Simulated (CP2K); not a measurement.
# Near-edge X-ray absorption of pyridinium by TDDFT, part 2 of 2

Wanted: line positions and strengths at the N K edge of pyridinium.

CP2K 2026.2; core excitations of pyridinium by linear-response TDDFT with core-valence separation.

So far. Step 4 (GW2X correction, N K edge): Against PBEh(45%) in aug-cc-pVDZ, the leading line moves by +4.91 eV, to 402.05 eV. Step 5 (Another functional, N K edge): Against PBEh(45%) in aug-cc-pVDZ, the leading line moves by +2.39 eV, to 399.53 eV. The next line of N4 over the strength cut lies 3.53 eV higher, against 3.87.

### 6. Another basis, N K edge

Level of this step: core excitations by linear-response TDDFT with core-valence separation, all-electron GAPW, PBEh(45%) (CP2K).

Changed: basis from aug-cc-pVDZ to aug-pc-1.

The input, run.inp:

```
&GLOBAL
  PROJECT mol
  RUN_TYPE ENERGY
  PRINT_LEVEL LOW
  PREFERRED_DIAG_LIBRARY SCALAPACK
&END GLOBAL
&FORCE_EVAL
  &DFT
    BASIS_SET_FILE_NAME EMSL_BASIS_SETS
    POTENTIAL_FILE_NAME POTENTIAL
    AUTO_BASIS RI_XAS MEDIUM
    CHARGE 1
    &MGRID
      CUTOFF 300
      REL_CUTOFF 50
      NGRIDS 5
    &END MGRID
    &QS
      METHOD GAPW
    &END QS
    &POISSON
      PERIODIC NONE
      PSOLVER WAVELET
    &END POISSON
    &SCF
      SCF_GUESS ATOMIC
      EPS_SCF 1.0E-07
      MAX_SCF 60
    &END SCF
    &XC
      &XC_FUNCTIONAL
        &HYB_GGA_XC_PBEH
          _BETA 0.45
        &END HYB_GGA_XC_PBEH
      &END XC_FUNCTIONAL
      &HF
        FRACTION 0.45
        &MEMORY
          MAX_MEMORY 6000
        &END MEMORY
      &END HF
    &END XC
    &XAS_TDP
      &DONOR_STATES
        DEFINE_EXCITED BY_INDEX
        ATOM_LIST 4
        STATE_TYPES 1s
        N_SEARCH 6
        LOCALIZE
      &END DONOR_STATES
      TAMM_DANCOFF T
      N_EXCITED 30
      GRID N 150 200
      &KERNEL
        RI_REGION 3
        &XC_FUNCTIONAL
          &HYB_GGA_XC_PBEH
            _BETA 0.45
          &END HYB_GGA_XC_PBEH
        &END XC_FUNCTIONAL
        &EXACT_EXCHANGE
          FRACTION 0.45
        &END EXACT_EXCHANGE
      &END KERNEL
    &END XAS_TDP
    &LOCALIZE
    &END LOCALIZE
  &END DFT
  &SUBSYS
    &CELL
      ABC 13 13 13
      PERIODIC NONE
    &END CELL
    &TOPOLOGY
      &CENTER_COORDINATES
      &END CENTER_COORDINATES
    &END TOPOLOGY
    &COORD
      C     1.394019   -0.009660    0.031040
      C     0.702750    1.207482    0.022468
      C    -0.682577    1.198586   -0.010901
      N    -1.332837    0.010125   -0.034463
      C    -0.698198   -1.188615   -0.023437
      C     0.686658   -1.217491    0.009654
      H     2.483234   -0.016759    0.056349
      H     1.228668    2.159580    0.040802
      H    -1.300292    2.093701   -0.017249
      H    -2.354727    0.015599   -0.053684
      H    -1.327083   -2.075993   -0.038830
      H     1.200386   -2.176556    0.018251
    &END COORD
    &KIND C
      BASIS_SET aug-pc-1
      POTENTIAL ALL
    &END KIND
    &KIND N
      BASIS_SET aug-pc-1
      POTENTIAL ALL
    &END KIND
    &KIND H
      BASIS_SET aug-pc-1
      POTENTIAL ALL
    &END KIND
  &END SUBSYS
&END FORCE_EVAL
```

Started as:

```sh
$ OMP_NUM_THREADS=4 cp2k.psmp -i run.inp -o run.out
```

Numbers of over 12 decimals in the logs are rounded to 6 here.

The program printed:

```text
 [... SCF ...]
 Total energy:                                              -248.336448
 [...]
  # Start of calculations for donor state of type 1s for atom   4 of kind N
    The following localized MO(s) have been associated with the donor state(s)
    based on the overlap with the components of a minimal STO basis:
                                             Spin   MO index     overlap(sum)
                                                1          1          0.99496
    The next best overlap for spin 1 is 0.00000 for MO with index    1
    Mulliken population analysis retricted to the associated MO(s) yields:
                                                  Spin  MO index     charge
                                                     1         1      0.995
    Calculations done:
    First singlet XAS excitation energy (eV):                396.728860
  !===========================================================================!
  !     End of TDDFPT driven X-rays absorption spectroscopy calculations      !
  !===========================================================================!
 ENERGY| Total FORCE_EVAL ( QS ) energy [hartree]           -248.336448
```

Wall time 48 s (4 threads of Arm Neoverse V1, shared host); peak memory 2.2 GiB; 2.3 min of CPU time.

Against PBEh(45%) in aug-cc-pVDZ, the leading line moves by -0.41 eV, to 396.73 eV; the strength of N4's goes from 0.0394 to 0.0411.

```tsv
atom	energy (eV)	states	strength, one atom
N4 (bonded to 2 C and H)	396.73	1	0.0411
	400.58	1	0.0212
	403.16	1	0.0069
	403.58	2	0.0067
```

### 7. Full TDDFT, N K edge

Changed: the Tamm–Dancoff approximation dropped. The orbitals of the earlier run with this functional and basis are copied in, so most of the SCF is skipped.

The input, run.inp:

```
&GLOBAL
  PROJECT mol
  RUN_TYPE ENERGY
  PRINT_LEVEL LOW
  PREFERRED_DIAG_LIBRARY SCALAPACK
&END GLOBAL
&FORCE_EVAL
  &DFT
    BASIS_SET_FILE_NAME EMSL_BASIS_SETS
    POTENTIAL_FILE_NAME POTENTIAL
    AUTO_BASIS RI_XAS MEDIUM
    CHARGE 1
    &MGRID
      CUTOFF 300
      REL_CUTOFF 50
      NGRIDS 5
    &END MGRID
    &QS
      METHOD GAPW
    &END QS
    &POISSON
      PERIODIC NONE
      PSOLVER WAVELET
    &END POISSON
    &SCF
      SCF_GUESS RESTART
      EPS_SCF 1.0E-07
      MAX_SCF 60
    &END SCF
    &XC
      &XC_FUNCTIONAL
        &HYB_GGA_XC_PBEH
          _BETA 0.45
        &END HYB_GGA_XC_PBEH
      &END XC_FUNCTIONAL
      &HF
        FRACTION 0.45
        &MEMORY
          MAX_MEMORY 6000
        &END MEMORY
      &END HF
    &END XC
    &XAS_TDP
      &DONOR_STATES
        DEFINE_EXCITED BY_INDEX
        ATOM_LIST 4
        STATE_TYPES 1s
        N_SEARCH 6
        LOCALIZE
      &END DONOR_STATES
      TAMM_DANCOFF F
      N_EXCITED 30
      GRID N 150 200
      &KERNEL
        RI_REGION 3
        &XC_FUNCTIONAL
          &HYB_GGA_XC_PBEH
            _BETA 0.45
          &END HYB_GGA_XC_PBEH
        &END XC_FUNCTIONAL
        &EXACT_EXCHANGE
          FRACTION 0.45
        &END EXACT_EXCHANGE
      &END KERNEL
    &END XAS_TDP
    &LOCALIZE
    &END LOCALIZE
  &END DFT
  &SUBSYS
    &CELL
      ABC 13 13 13
      PERIODIC NONE
    &END CELL
    &TOPOLOGY
      &CENTER_COORDINATES
      &END CENTER_COORDINATES
    &END TOPOLOGY
    &COORD
      C     1.394019   -0.009660    0.031040
      C     0.702750    1.207482    0.022468
      C    -0.682577    1.198586   -0.010901
      N    -1.332837    0.010125   -0.034463
      C    -0.698198   -1.188615   -0.023437
      C     0.686658   -1.217491    0.009654
      H     2.483234   -0.016759    0.056349
      H     1.228668    2.159580    0.040802
      H    -1.300292    2.093701   -0.017249
      H    -2.354727    0.015599   -0.053684
      H    -1.327083   -2.075993   -0.038830
      H     1.200386   -2.176556    0.018251
    &END COORD
    &KIND C
      BASIS_SET aug-cc-pVDZ
      POTENTIAL ALL
    &END KIND
    &KIND N
      BASIS_SET aug-cc-pVDZ
      POTENTIAL ALL
    &END KIND
    &KIND H
      BASIS_SET aug-cc-pVDZ
      POTENTIAL ALL
    &END KIND
  &END SUBSYS
&END FORCE_EVAL
```

The program printed:

```text
 [... SCF ...]
 Total energy:                                              -248.408745
 [...]
  # Start of calculations for donor state of type 1s for atom   4 of kind N
    The following localized MO(s) have been associated with the donor state(s)
    based on the overlap with the components of a minimal STO basis:
                                             Spin   MO index     overlap(sum)
                                                1          1          0.99277
    The next best overlap for spin 1 is 0.00000 for MO with index    1
    Mulliken population analysis retricted to the associated MO(s) yields:
                                                  Spin  MO index     charge
                                                     1         1      0.993
    Calculations done:
    First singlet XAS excitation energy (eV):                397.136670
  !===========================================================================!
  !     End of TDDFPT driven X-rays absorption spectroscopy calculations      !
  !===========================================================================!
 ENERGY| Total FORCE_EVAL ( QS ) energy [hartree]           -248.408745
```

Elapsed: 15 s, on 4 threads; peak memory 2.1 GiB.

Against PBEh(45%) in aug-cc-pVDZ, the leading lines stay where they were.

### 8. Scalar relativity, N K edge

Changed: relativity from none to ZORA.

The input, run.inp:

```
&GLOBAL
  PROJECT mol
  RUN_TYPE ENERGY
  PRINT_LEVEL LOW
  PREFERRED_DIAG_LIBRARY SCALAPACK
&END GLOBAL
&FORCE_EVAL
  &DFT
    BASIS_SET_FILE_NAME EMSL_BASIS_SETS
    POTENTIAL_FILE_NAME POTENTIAL
    AUTO_BASIS RI_XAS MEDIUM
    CHARGE 1
    &MGRID
      CUTOFF 300
      REL_CUTOFF 50
      NGRIDS 5
    &END MGRID
    &QS
      METHOD GAPW
    &END QS
    &POISSON
      PERIODIC NONE
      PSOLVER WAVELET
    &END POISSON
    &SCF
      SCF_GUESS ATOMIC
      EPS_SCF 1.0E-07
      MAX_SCF 60
    &END SCF
    &RELATIVISTIC
      METHOD ZORA
      ZORA_TYPE MP
      TRANSFORMATION ATOM
    &END RELATIVISTIC
    &XC
      &XC_FUNCTIONAL
        &HYB_GGA_XC_PBEH
          _BETA 0.45
        &END HYB_GGA_XC_PBEH
      &END XC_FUNCTIONAL
      &HF
        FRACTION 0.45
        &MEMORY
          MAX_MEMORY 6000
        &END MEMORY
      &END HF
    &END XC
    &XAS_TDP
      &DONOR_STATES
        DEFINE_EXCITED BY_INDEX
        ATOM_LIST 4
        STATE_TYPES 1s
        N_SEARCH 6
        LOCALIZE
      &END DONOR_STATES
      TAMM_DANCOFF T
      N_EXCITED 30
      GRID N 150 200
      &KERNEL
        RI_REGION 3
        &XC_FUNCTIONAL
          &HYB_GGA_XC_PBEH
            _BETA 0.45
          &END HYB_GGA_XC_PBEH
        &END XC_FUNCTIONAL
        &EXACT_EXCHANGE
          FRACTION 0.45
        &END EXACT_EXCHANGE
      &END KERNEL
    &END XAS_TDP
    &LOCALIZE
    &END LOCALIZE
  &END DFT
  &SUBSYS
    &CELL
      ABC 13 13 13
      PERIODIC NONE
    &END CELL
    &TOPOLOGY
      &CENTER_COORDINATES
      &END CENTER_COORDINATES
    &END TOPOLOGY
    &COORD
      C     1.394019   -0.009660    0.031040
      C     0.702750    1.207482    0.022468
      C    -0.682577    1.198586   -0.010901
      N    -1.332837    0.010125   -0.034463
      C    -0.698198   -1.188615   -0.023437
      C     0.686658   -1.217491    0.009654
      H     2.483234   -0.016759    0.056349
      H     1.228668    2.159580    0.040802
      H    -1.300292    2.093701   -0.017249
      H    -2.354727    0.015599   -0.053684
      H    -1.327083   -2.075993   -0.038830
      H     1.200386   -2.176556    0.018251
    &END COORD
    &KIND C
      BASIS_SET aug-cc-pVDZ
      POTENTIAL ALL
    &END KIND
    &KIND N
      BASIS_SET aug-cc-pVDZ
      POTENTIAL ALL
    &END KIND
    &KIND H
      BASIS_SET aug-cc-pVDZ
      POTENTIAL ALL
    &END KIND
  &END SUBSYS
&END FORCE_EVAL
```

The program printed:

```text
 [... SCF ...]
 Total energy:                                              -248.553715
 [...]
  # Start of calculations for donor state of type 1s for atom   4 of kind N
    The following localized MO(s) have been associated with the donor state(s)
    based on the overlap with the components of a minimal STO basis:
                                             Spin   MO index     overlap(sum)
                                                1          1          0.98815
    The next best overlap for spin 1 is 0.00000 for MO with index    1
    Mulliken population analysis retricted to the associated MO(s) yields:
                                                  Spin  MO index     charge
                                                     1         1      0.988
    Calculations done:
    First singlet XAS excitation energy (eV):                397.690776
  !===========================================================================!
  !     End of TDDFPT driven X-rays absorption spectroscopy calculations      !
  !===========================================================================!
 ENERGY| Total FORCE_EVAL ( QS ) energy [hartree]           -248.553715
```

Elapsed: 49 s, on 4 threads; peak memory 2.2 GiB.

Against PBEh(45%) in aug-cc-pVDZ, the leading line moves by +0.55 eV, to 397.69 eV.

### 9. The N K edge level by level

```tsv
level	exact exchange (%)	N4 (eV)
PBEh(45%)	45	397.14
BHandHLYP	50	399.53
PBEh(45%) + GW2X	45	402.05
```

Leading lines.

### 10. Outcome

```json
{"N 1s ionisation energy, PBEh(45%) + GW2X": "N4 413.55 eV", "N K edge, leading lines, PBEh(45%) + GW2X": "N4 402.05 eV"}
```

**Reading.** ZORA raises the N K line by 0.55 eV in this basis. At the N K edge the leading line of N4 moves from 397.1 eV (PBEh(45%)) to 399.5 eV (BHandHLYP); with GW2X it lies at 402.1 eV (PBEh(45%)). Lines are vertical, at one geometry, with no vibrational structure. GW2X ionisation energies and lines can be off by 1 to 2 eV either way, and a good line position may hide errors that cancel. These values hold no scalar relativity, about 0.2 eV for N 1s. Rydberg lines, and the discretised continuum above threshold, depend on the basis and the box. The ion (charge +1) is isolated, with no counter-ion or solvent.

[Banner, clock and machine lines of the logs are left out without a mark of their own.]

[Logs are printed without paths, hosts, clocks, repeated set-up lines and the standing remarks that a program may print on its own settings, such as how far it seeks lower states.]

[Hosts, paths, dates, database ids (printed as entryN), source tags and the programs' standing remarks are cut or masked in the printed files.]
